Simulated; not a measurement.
## Changing one interface of Au/MgO/Ag

Aim: how does a layer inserted at one face change the conductance of Au/MgO/Ag? The lower electrode is Au fcc(111), the upper one Ag fcc(111); the barrier is MgO rock salt(111) (O and Mg faces). In the first transport cell, after relaxation, the nearest pair of electrode and barrier is Au–O at 2.10 Å, along the normal, at the lower face and Ag–Mg at 2.68 Å, along the normal, at the upper one. Added layers are forced onto the same net, whatever their own spacing. All share a net of side 3.005 Å, which strains the lower electrode by +2.2 %, the upper one by +2.4 % and the barrier by +0.0 %, against typed lattice constants near PBE's. The first steps treat the bulk electrodes alone.

Calculated with an electronic-structure code; PBE DFT, plane waves, PAW files, in the first sound run; inputs show where later runs differ.

## (1) The structure

The structure is trigonal, space group R-3m (No. 166). Conventional cell: a = 3.005 Å, b = 3.005 Å, c = 7.097 Å, α = 90.00°, β = 90.00°, γ = 120.00°. Au has 12 Au at 2.93 to 3.00 Å nearest.

## (2) The strained electrode, electrode Au fcc(111)

The electrode is held to the junction's net and relaxed along the normal; its spacing is used for the ideal lead layers.

input.yaml

```yaml
crystal:
  lattice:
    - [3.005, 0.0, 0.0]
    - [-1.5025, 2.6024063384, 0.0]
    - [0.0, 0.0, 7.0965616372]
  atoms:
    - { symbol: Au, position: [0.0, 0.0, 0.0] }
    - { symbol: Au, position: [0.3333333333, 0.6666666667, 0.3333333333] }
    - { symbol: Au, position: [0.6666666667, 0.3333333333, 0.6666666667] }
kpoints:
  mp_grid: { grid: [18, 18, 4] }
scf:
  occupations: { method: fermi_dirac, width: 0.1 }
  max_iter: 150
hamiltonian:
  xc: pbe
relax:
  f_tol: 0.01
  max_steps: 40
  cell: { fix: [a, b, angles] }
```

Run with:

```
$ dft run input.yaml --threads 4 --pin off --max-ram 12288MiB --backend cpu --events-out ev --progress --plain --runs-dir out
```

Numbers of over 12 decimals in the logs are rounded to 6 here.

The log of the run:

```text
Engine: dft, aarch64-unknown-linux-gnu
Pseudopotentials: kind: paw
Pseudopotential: Au, paw, valence charge 19, recommended cutoff 420 eV (normal), Au.paw
Functional definition: PBE
  parameter kappa = 0.804
  parameter beta = 0.066725
  exchange = pbe_x(kappa = kappa, mu = beta*pi^2/3)
  correlation = pbe_c(beta = beta)
Crystal: 3 atoms, lattice volume = 55.497 Å³
Basis set: ecut = 420 eV, 1043 PW (Γ), exchange–correlation on 48×48×96 points (8 copies of the dense FFT grid, shifted against one another)
Bands: 35, of which v1, the nominal top of the filled ones, is band 29 counted from 1 (28 counted from 0)
Symmetry: 36 space group operations
Space group: R-3m (ITA 166), of the structure as read, at distance tolerance 3.8e-5 Å
k-points: 138 of 1296
Non-local potential: Au, projectors of the file, l = 0: 3, l = 1: 2, l = 2: 2, l = 3: 1
PAW form: soft (Blöchl's): semilocal exchange-correlation on the pseudo side does not see the compensation charge
PAW one-centre angular grid: Au, 590 points (default); XC on 64 Gauss nodes
Initial density: superposition of atomic densities (neutral atoms: chi_scale 0, normalization atom), corrected by the library's trained network
Initial wavefunctions: pseudopotential atomic-orbital guess
Functional: x = pbe(κ = 0.804, μ = 0.219515), c = pbe(β = 0.066725)
SCF iter   1: F=—  HF=-39447.971594 eV  |F-HF|=—  |Δ(HF+E_count)|=         —  Δρ=1.43e-3  dr2=1.94e-4  ethr=1.77e-3  ⟨swp⟩=5.6  Hψ=16509  notcnv=0  defer=37
preconditioner: auto → Kerker (q_TF=auto, 2.740 Å⁻¹)  [metal: Δε(μ)=0.005 eV  Ē_g=10.696 eV  σ=0.100 eV  W_gap=0.01  n_scr=24 (ndim 8)  ℏωp=28.6 eV  f_vac=0.000  D(μ)=0.85/eV (n_scr^D=2)]
SCF iter   2: F=—  HF=-39447.973698 eV  |F-HF|=—  |Δ(HF+E_count)|=   2.10e-3  Δρ=8.05e-4  dr2=6.82e-5  ethr=3.40e-7  ⟨swp⟩=3.0  Hψ=11162  notcnv=0  defer=43
SCF iter   3: F=—  HF=-39447.973899 eV  |F-HF|=—  |Δ(HF+E_count)|=   2.01e-4  Δρ=8.29e-5  dr2=2.31e-6  ethr=1.20e-7  ⟨swp⟩=2.0  Hψ=6980  notcnv=0  defer=43
SCF iter   4: F=—  HF=-39447.973900 eV  |F-HF|=—  |Δ(HF+E_count)|=   1.12e-6  Δρ=3.01e-5  dr2=3.62e-7  ethr=4.06e-9  ⟨swp⟩=2.1  Hψ=6665  notcnv=0  defer=43
iter 5 did not close the SCF: its close was put off for the readings that it lacked (scf_convergence_deferred on its scf_iter line)
SCF iter   5: F=-39447.973900 eV  HF=-39447.973900 eV  |F-HF|=6.23e-9  |Δ(HF+E_count)|=   1.30e-7  Δρ=6.73e-6  dr2=2.11e-8  ethr=6.34e-10  ⟨swp⟩=1.0  Hψ=4682  notcnv=0  defer=43
SCF iter   6: F=-39447.973900 eV  HF=-39447.973900 eV  |F-HF|=5.17e-10  |Δ(HF+E_count)|=   7.73e-9  Δρ=9.70e-7  dr2=1.52e-10  ethr=3.70e-11  ⟨swp⟩=2.0  Hψ=14087  notcnv=0
SCF 1 converged in 6 iterations: F = -39447.973900 eV  dr2 = 1.52e-10
  greatest PAW one-centre occupation: 1.000 electrons in one spin orbital (limit 2), on the Au atom at site 2 (counted from 0), in its partial waves of l = 0
relax step   1: F+E_penalty+E_count = -39447.97390002 eV  Δ(F+E_penalty+E_count) = +0.000e0 eV  max|allowed force component| = 9.162e-27 eV/Å  Δτ_max = 0.0000 Å  P = -3.513 GPa  Ω = 55.497 Å³  fix = [a, b, alpha, beta, gamma]  reactions: a -3.890, b -3.890 GPa  (6 SCF iters, dr2 threshold 1.00e-7 eV, accepted)
Crystal: 3 atoms, lattice volume = 54.162 Å³
Basis set: ecut = 420 eV, 1031 PW (Γ), exchange–correlation on 48×48×96 points (8 copies of the dense FFT grid, shifted against one another)
Initial density: handed on by an earlier stage of this run
Initial wavefunctions: those handed on with the density
iter 1 solved again at ethr=3.99e-6 eV; its pass at ethr=3.10e-3 eV (dr2=2.28e-3 eV) is discarded
SCF iter   1: F=—  HF=-39447.980162 eV  |F-HF|=—  |Δ(HF+E_count)|=         —  Δρ=2.47e-3  dr2=2.26e-3  ethr=3.99e-6  ⟨swp⟩=1.3  Hψ=25031  notcnv=0
preconditioner: auto → Kerker (q_TF=auto, 2.752 Å⁻¹)  [metal: Δε(μ)=0.050 eV  Ē_g=10.879 eV  σ=0.100 eV  W_gap=0.12  n_scr=24 (ndim 8)  ℏωp=29.0 eV  f_vac=0.000  D(μ)=0.79/eV (n_scr^D=2)]
SCF iter   2: F=—  HF=-39447.979716 eV  |F-HF|=—  |Δ(HF+E_count)|=   4.46e-4  Δρ=1.32e-3  dr2=5.48e-4  ethr=3.96e-6  ⟨swp⟩=1.0  Hψ=4830  notcnv=0
SCF iter   3: F=—  HF=-39447.979608 eV  |F-HF|=—  |Δ(HF+E_count)|=   1.08e-4  Δρ=2.31e-4  dr2=1.56e-5  ethr=9.61e-7  ⟨swp⟩=2.5  Hψ=6833  notcnv=0
SCF iter   4: F=—  HF=-39447.979609 eV  |F-HF|=—  |Δ(HF+E_count)|=   1.36e-6  Δρ=4.84e-5  dr2=5.87e-7  ethr=2.74e-8  ⟨swp⟩=2.2  Hψ=7300  notcnv=0
SCF iter   5: F=-39447.979610 eV  HF=-39447.979610 eV  |F-HF|=1.31e-8  |Δ(HF+E_count)|=   3.39e-7  Δρ=1.03e-5  dr2=6.22e-8  ethr=5.26e-10  ⟨swp⟩=4.0  Hψ=15312  notcnv=0
SCF 2 converged in 5 iterations: F = -39447.979610 eV  dr2 = 6.22e-8
relax step   2: F+E_penalty+E_count = -39447.97960972 eV  Δ(F+E_penalty+E_count) = -5.710e-3 eV  max|allowed force component| = 6.656e-27 eV/Å  Δτ_max = 0.0000 Å  P = -0.088 GPa  Ω = 54.162 Å³  energy of the carried Pulay correction = +4.331e-4 eV  fix = [a, b, alpha, beta, gamma]  reactions: a -0.963, b -0.963 GPa  (5 SCF iters, dr2 threshold 3.00e-7 eV, accepted)
Crystal: 3 atoms, lattice volume = 54.664 Å³
iter 1 solved again at ethr=4.76e-7 eV; its pass at ethr=3.10e-3 eV (dr2=2.71e-4 eV) is discarded
SCF iter   1: F=—  HF=-39447.981913 eV  |F-HF|=—  |Δ(HF+E_count)|=         —  Δρ=9.36e-4  dr2=3.18e-4  ethr=4.76e-7  ⟨swp⟩=2.4  Hψ=24741  notcnv=0
preconditioner: auto → Kerker (q_TF=auto, 2.747 Å⁻¹)  [metal: Δε(μ)=0.041 eV  Ē_g=10.816 eV  σ=0.100 eV  W_gap=0.10  n_scr=24 (ndim 8)  ℏωp=28.9 eV  f_vac=0.000  D(μ)=0.80/eV (n_scr^D=2)]
SCF iter   2: F=—  HF=-39447.981851 eV  |F-HF|=—  |Δ(HF+E_count)|=   6.14e-5  Δρ=5.04e-4  dr2=8.01e-5  ethr=4.76e-7  ⟨swp⟩=1.7  Hψ=6282  notcnv=0
SCF iter   3: F=—  HF=-39447.981821 eV  |F-HF|=—  |Δ(HF+E_count)|=   3.04e-5  Δρ=8.32e-5  dr2=1.88e-6  ethr=1.40e-7  ⟨swp⟩=2.3  Hψ=6703  notcnv=0
SCF iter   4: F=-39447.981821 eV  HF=-39447.981821 eV  |F-HF|=3.75e-8  |Δ(HF+E_count)|=   6.57e-7  Δρ=1.55e-5  dr2=5.82e-8  ethr=5.26e-10  ⟨swp⟩=4.0  Hψ=15616  notcnv=0
SCF 3 converged in 4 iterations: F = -39447.981821 eV  dr2 = 5.82e-8
relax step   3: F+E_penalty+E_count = -39447.98182140 eV  Δ(F+E_penalty+E_count) = -2.212e-3 eV  max|allowed force component| = 8.635e-27 eV/Å  Δτ_max = 0.0000 Å  P = -1.465 GPa  Ω = 54.664 Å³  energy of the carried Pulay correction = +2.690e-4 eV  fix = [a, b, alpha, beta, gamma]  reactions: a -2.137, b -2.137 GPa  (4 SCF iters, dr2 threshold 3.00e-7 eV, accepted)
[...]
relax step   4: F+E_penalty+E_count = -39447.98184589 eV  Δ(F+E_penalty+E_count) = -2.449e-5 eV  max|allowed force component| = 1.387e-27 eV/Å  Δτ_max = 0.0000 Å  P = -1.375 GPa  Ω = 54.630 Å³  energy of the carried Pulay correction = +2.801e-4 eV  fix = [a, b, alpha, beta, gamma]  reactions: a -2.060, b -2.060 GPa  (3 SCF iters, dr2 threshold 3.67e-8 eV, accepted)
Initial wavefunctions: pseudopotential atomic-orbital guess (no wavefunctions were taken with the density)
iter 1 solved again at ethr=2.20e-9 eV; its pass at ethr=3.10e-3 eV (dr2=1.25e-6 eV) is discarded
SCF iter   1: F=—  HF=-39447.981576 eV  |F-HF|=—  |Δ(HF+E_count)|=         —  Δρ=4.79e-5  dr2=2.28e-7  ethr=2.20e-9  ⟨swp⟩=4.1  Hψ=32429  notcnv=0
SCF iter   2: F=—  HF=-39447.981560 eV  |F-HF|=—  |Δ(HF+E_count)|=   1.52e-5  Δρ=2.48e-5  dr2=5.75e-8  ethr=4.00e-10  ⟨swp⟩=2.3  Hψ=8838  notcnv=0
SCF iter   3: F=—  HF=-39447.981561 eV  |F-HF|=—  |Δ(HF+E_count)|=   3.93e-8  Δρ=2.31e-6  dr2=4.87e-10  ethr=1.01e-10  ⟨swp⟩=2.0  Hψ=8537  notcnv=0
SCF iter   4: F=-39447.981561 eV  HF=-39447.981561 eV  |F-HF|=1.46e-11  |Δ(HF+E_count)|=  9.17e-10  Δρ=3.28e-7  dr2=2.71e-11  ethr=1.00e-12  ⟨swp⟩=5.8  Hψ=20372  notcnv=0
SCF 5 converged in 4 iterations: F = -39447.981561 eV  dr2 = 2.71e-11
relax step   5: F+E_penalty+E_count = -39447.98156051 eV  Δ(F+E_penalty+E_count) = +2.854e-4 eV  max|allowed force component| = 3.062e-29 eV/Å  Δτ_max = 0.0000 Å  P = -1.373 GPa  Ω = 54.630 Å³  fix = [a, b, alpha, beta, gamma]  reactions: a -2.058, b -2.058 GPa  stress off target by 2.01e-3 GPa on what of the cell is left free  SCF on the basis re-selected at this cell (its energy is not comparable with the rows above)  (4 SCF iters)
basis re-selected at this cell: Δ(F+E_penalty+E_count) = +2.854e-4 eV, ΔP = +0.002 GPa vs the last step (what re-selecting the basis moved, of the pressure what is left beyond the Pulay correction that the steps carried, after the strain that the cell walked since its last selection, with what the two solves' SCF thresholds leave and, on support functions, any second-order correction that the steps lacked; it is no m [...]
SCF converged after 4 iterations
Free energy (F): -39447.981561 eV
Harris-Foulkes:  -39447.981561 eV  (|F-HF|=1.46e-11)
Internal energy: -39447.954489 eV  (E = F + TS)
E sigma→0 (E₀):  -39447.968025 eV
Entropy (-TS):   -0.027071 eV (-9.024 meV/atom)
Fermi energy:    18.883671 eV
--- Per-component energies (eV) ---
  E_band       = -705.938678
  E_kinetic    = 1811.778677
  E_local      = -5413.306511  (includes V_loc(G=0)·N_el)
  E_nonlocal   = 223.177030
  E_hartree    = 2290.560626
  E_xc         = -682.658676
  E_vxc        = -823.819277  (∫ρ·V_xc dr)
  E_paw        = -29120.283260  (= ΣΔE_a)
  E_vpaw       = -1084.893833  (= ΣTr[D̂ρ^β])
  E_aug_tail   = 0.004253  (compensation charges beyond the density's cutoff)
  E_ewald      = -8557.226629
  E_smearing   = -0.027071  (= −TS)
  E_closure    = -0.000000  (closes the sum)
  Σ components = -39447.981561   (vs F -39447.981561, Δ=0.00e0)
--- Forces (eV/Å), atoms counted from 1 ---
  atom   1  Au     0.00000000    -0.00000000    -0.00000000
  atom   2  Au     0.00000000     0.00000000    -0.00000000
  atom   3  Au    -0.00000000    -0.00000000    -0.00000000
  max |Σ_I F_I| component: 2.72e-28 eV/Å
--- Stress (GPa, compression-positive) ---
       -2.058305       0.000000       0.000000
       -0.000000      -2.058305       0.000000
        0.000000       0.000000      -0.002013
  P = ⅓ Tr σ = -1.3729 GPa (-13.729 kbar)
--- Relaxed structure (4 steps of the walk, 4 accepted, 1 SCFs on fresh bases) ---
  F+E_penalty+E_count = -39447.98156051 eV   max|allowed force component| = 3.062e-29 eV/Å   (the final SCF, on the basis selected at the relaxed cell)
  cell:  # Å, volume = 54.6302 Å³
    - [3.005000, 0, 0]
    - [-1.502500, 2.602406, 0]
    - [0, 0, 6.985753]
  atoms:
    - { symbol: Au, position: [0, 0, 0] }
    - { symbol: Au, position: [0.333333, 0.666667, 0.333333] }
    - { symbol: Au, position: [0.666667, 0.333333, 0.666667] }
```

Elapsed: 9.4 s, on 4 threads of Arm Neoverse V2, shared host; peak memory 0.49 GiB; 34 s of CPU time.

The steps of the relaxation:

| step | energy less that of the first step (eV) | largest force component (eV/Å) | pressure (GPa) | volume (Å³) |
| --- | --- | --- | --- | --- |
| 1 | 0.0000 | 0.0000 | -3.51 | 55.50 |
| 2 | -0.0057 | 0.0000 | -0.09 | 54.16 |
| 3 | -0.0079 | 0.0000 | -1.47 | 54.66 |
| 4 | -0.0079 | 0.0000 | -1.37 | 54.63 |
| 5* | -0.0077 | 0.0000 | -1.37 | 54.63 |

Relaxation steps marked * repeat the geometry before them on a plane-wave basis chosen anew for their cell, so energy and pressure can jump there.

The run keeps the 36 symmetry operations that it works with, so distortions that break them were not tested.

| conventional cell, symmetrised | before | after | change |
| --- | --- | --- | --- |
| a (Å) | 3.005 | 3.005 | +0.0 % |
| b (Å) | 3.005 | 3.005 | +0.0 % |
| c (Å) | 7.097 | 6.986 | -1.6 % |
| volume (Å³/atom) | 18.50 | 18.21 | -1.6 % |

Final coordinates:

```
Au
1.0
     3.00500    0.00000    0.00000
    -1.50250    2.60241    0.00000
     0.00000    0.00000    6.98575
Au
3
Direct
  0.00000 0.00000 0.00000
  0.33333 0.66667 0.33333
  0.66667 0.33333 0.66667
```

This step gave:

* free energy: -39447.9816 eV
* Fermi energy: 18.88 eV
* pressure: -1.373 GPa

The cell shrank by 1.6 % in volume.

## (3) Layer spacing of the electrode, electrode Ag fcc(111)

System of this step: Ag. Symmetry: R-3m, No. 166, trigonal system. The conventional cell has a = 3.005 Å, b = 3.005 Å, c = 7.067 Å, α = 90.00°, β = 90.00°, γ = 120.00°. Nearest to Ag lie 12 Ag at 2.93 to 3.00 Å.

The electrode is held to the junction's net and relaxed along the normal; its spacing is used for the ideal lead layers.

input.yaml, the sections that differ from step 2:

```yaml
crystal:
  lattice:
    - [3.005, 0.0, 0.0]
    - [-1.5025, 2.6024063384, 0.0]
    - [0.0, 0.0, 7.0671167735]
  atoms:
    - { symbol: Ag, position: [0.0, 0.0, 0.0] }
    - { symbol: Ag, position: [0.3333333333, 0.6666666667, 0.3333333333] }
    - { symbol: Ag, position: [0.6666666667, 0.3333333333, 0.6666666667] }
# kpoints, scf, hamiltonian, relax: as in step 2
```

The log of the run:

```text
[...]
Crystal: 3 atoms, lattice volume = 55.266 Å³
Basis set: ecut = 420 eV, 1043 PW (Γ), exchange–correlation on 48×48×96 points (8 copies of the dense FFT grid, shifted against one another)
Bands: 35, of which v1, the nominal top of the filled ones, is band 29 counted from 1 (28 counted from 0)
Symmetry: 36 space group operations
[...]
k-points: 138 of 1296
[...]
SCF iter   1: F=—  HF=-22771.645567 eV  |F-HF|=—  |Δ(HF+E_count)|=         —  Δρ=8.23e-4  dr2=1.20e-4  ethr=1.77e-3  ⟨swp⟩=5.4  Hψ=16228  notcnv=0  defer=36
[...]
SCF iter   6: F=-22771.646728 eV  HF=-22771.646728 eV  |F-HF|=4.37e-11  |Δ(HF+E_count)|=  7.71e-10  Δρ=5.27e-7  dr2=1.13e-10  ethr=6.07e-12  ⟨swp⟩=1.3  Hψ=12744  notcnv=0
SCF 1 converged in 6 iterations: F = -22771.646728 eV  dr2 = 1.13e-10
[...]
relax step   1: F+E_penalty+E_count = -22771.64672849 eV  Δ(F+E_penalty+E_count) = +0.000e0 eV  max|allowed force component| = 1.401e-27 eV/Å  Δτ_max = 0.0000 Å  P = -2.494 GPa  Ω = 55.266 Å³  fix = [a, b, alpha, beta, gamma]  reactions: a -3.411, b -3.411 GPa  (6 SCF iters, dr2 threshold 1.00e-7 eV, accepted)
Crystal: 3 atoms, lattice volume = 54.951 Å³
[...]
SCF iter   4: F=-22771.647367 eV  HF=-22771.647367 eV  |F-HF|=2.18e-9  |Δ(HF+E_count)|=   7.48e-8  Δρ=2.16e-5  dr2=1.32e-7  ethr=5.26e-10  ⟨swp⟩=2.6  Hψ=18733  notcnv=0
SCF 2 converged in 4 iterations: F = -22771.647367 eV  dr2 = 1.32e-7
relax step   2: F+E_penalty+E_count = -22771.64736735 eV  Δ(F+E_penalty+E_count) = -6.389e-4 eV  max|allowed force component| = 3.026e-26 eV/Å  Δτ_max = 0.0000 Å  P = -2.007 GPa  Ω = 54.951 Å³  energy of the carried Pulay correction = +1.233e-4 eV  fix = [a, b, alpha, beta, gamma]  reactions: a -3.081, b -3.081 GPa  (4 SCF iters, dr2 threshold 3.00e-7 eV, accepted)
Crystal: 3 atoms, lattice volume = 55.007 Å³
[...]
SCF iter   4: F=-22771.647370 eV  HF=-22771.647370 eV  |F-HF|=6.69e-10  |Δ(HF+E_count)|=   2.17e-9  Δρ=3.62e-6  dr2=3.26e-9  ethr=8.84e-11  ⟨swp⟩=4.0  Hψ=14533  notcnv=0
SCF 3 converged in 4 iterations: F = -22771.647370 eV  dr2 = 3.26e-9
relax step   3: F+E_penalty+E_count = -22771.64736956 eV  Δ(F+E_penalty+E_count) = -2.211e-6 eV  max|allowed force component| = 1.459e-28 eV/Å  Δτ_max = 0.0000 Å  P = -2.095 GPa  Ω = 55.007 Å³  energy of the carried Pulay correction = +1.014e-4 eV  fix = [a, b, alpha, beta, gamma]  reactions: a -3.141, b -3.141 GPa  (4 SCF iters, dr2 threshold 5.04e-8 eV, accepted)
[...]
SCF iter   4: F=-22771.647271 eV  HF=-22771.647271 eV  |F-HF|=1.09e-11  |Δ(HF+E_count)|=  1.75e-10  Δρ=2.59e-7  dr2=2.05e-11  ethr=1.00e-12  ⟨swp⟩=3.1  Hψ=21692  notcnv=0
SCF 4 converged in 4 iterations: F = -22771.647271 eV  dr2 = 2.05e-11
relax step   4: F+E_penalty+E_count = -22771.64727082 eV  Δ(F+E_penalty+E_count) = +9.874e-5 eV  max|allowed force component| = 2.174e-29 eV/Å  Δτ_max = 0.0000 Å  P = -2.094 GPa  Ω = 55.007 Å³  fix = [a, b, alpha, beta, gamma]  reactions: a -3.141, b -3.141 GPa  stress off target by 9.91e-4 GPa on what of the cell is left free  SCF on the basis re-selected at this cell (its energy is not comparable with the rows above)  (4 SCF iters)
[...]
SCF converged after 4 iterations
Free energy (F): -22771.647271 eV
[...]
Internal energy: -22771.619923 eV  (E = F + TS)
E sigma→0 (E₀):  -22771.633597 eV
Entropy (-TS):   -0.027348 eV (-9.116 meV/atom)
Fermi energy:    15.795166 eV
[...]
--- Stress (GPa, compression-positive) ---
       -3.140508      -0.000000      -0.000000
       -0.000000      -3.140508       0.000000
        0.000000       0.000000      -0.000991
  P = ⅓ Tr σ = -2.0940 GPa (-20.940 kbar)
--- Relaxed structure (3 steps of the walk, 3 accepted, 1 SCFs on fresh bases) ---
[...]
cell:  # Å, volume = 55.0073 Å³
    - [3.005000, 0, 0]
    - [-1.502500, 2.602406, 0]
    - [0, 0, 7.033971]
  atoms:
    - { symbol: Ag, position: [0, 0, 0] }
    - { symbol: Ag, position: [0.333333, 0.666667, 0.333333] }
    - { symbol: Ag, position: [0.666667, 0.333333, 0.666667] }
```

The job ended after 7.1 s (4 threads; peak memory 0.48 GiB).

The steps of the relaxation:

| step | energy less that of the first step (eV) | largest force component (eV/Å) | pressure (GPa) | volume (Å³) |
| --- | --- | --- | --- | --- |
| 1 | 0.0000 | 0.0000 | -2.49 | 55.27 |
| 2 | -0.0006 | 0.0000 | -2.01 | 54.95 |
| 3 | -0.0006 | 0.0000 | -2.10 | 55.01 |
| 4* | -0.0005 | 0.0000 | -2.09 | 55.01 |

Relaxation steps marked * repeat the geometry before them on a plane-wave basis chosen anew for their cell, so energy and pressure can jump there.

The run keeps the 36 symmetry operations that it works with, so distortions that break them were not tested.

| conventional cell, symmetrised | before | after | change |
| --- | --- | --- | --- |
| a (Å) | 3.005 | 3.005 | +0.0 % |
| b (Å) | 3.005 | 3.005 | +0.0 % |
| c (Å) | 7.067 | 7.034 | -0.5 % |
| volume (Å³/atom) | 18.42 | 18.34 | -0.5 % |

The relaxed structure:

```
Ag
1.0
     3.00500    0.00000    0.00000
    -1.50250    2.60241    0.00000
     0.00000    0.00000    7.03397
Ag
3
Direct
  0.00000 0.00000 0.00000
  0.33333 0.66667 0.33333
  0.66667 0.33333 0.66667
```

Numbers from this step:

```yaml
free_energy: -22771.6473 eV
fermi_energy: 15.80 eV
pressure: -2.094 GPa
```

The cell shrank by 0.5 % in volume.

(Continued in part 2 of 6.)

[Logs are printed without paths, hosts, clocks, repeated set-up lines and the standing remarks that a program may print on its own settings, such as how far it seeks lower states.]

[Hosts, paths, dates, database ids (printed as entryN), source tags and the programs' standing remarks are cut or masked in the printed files.]
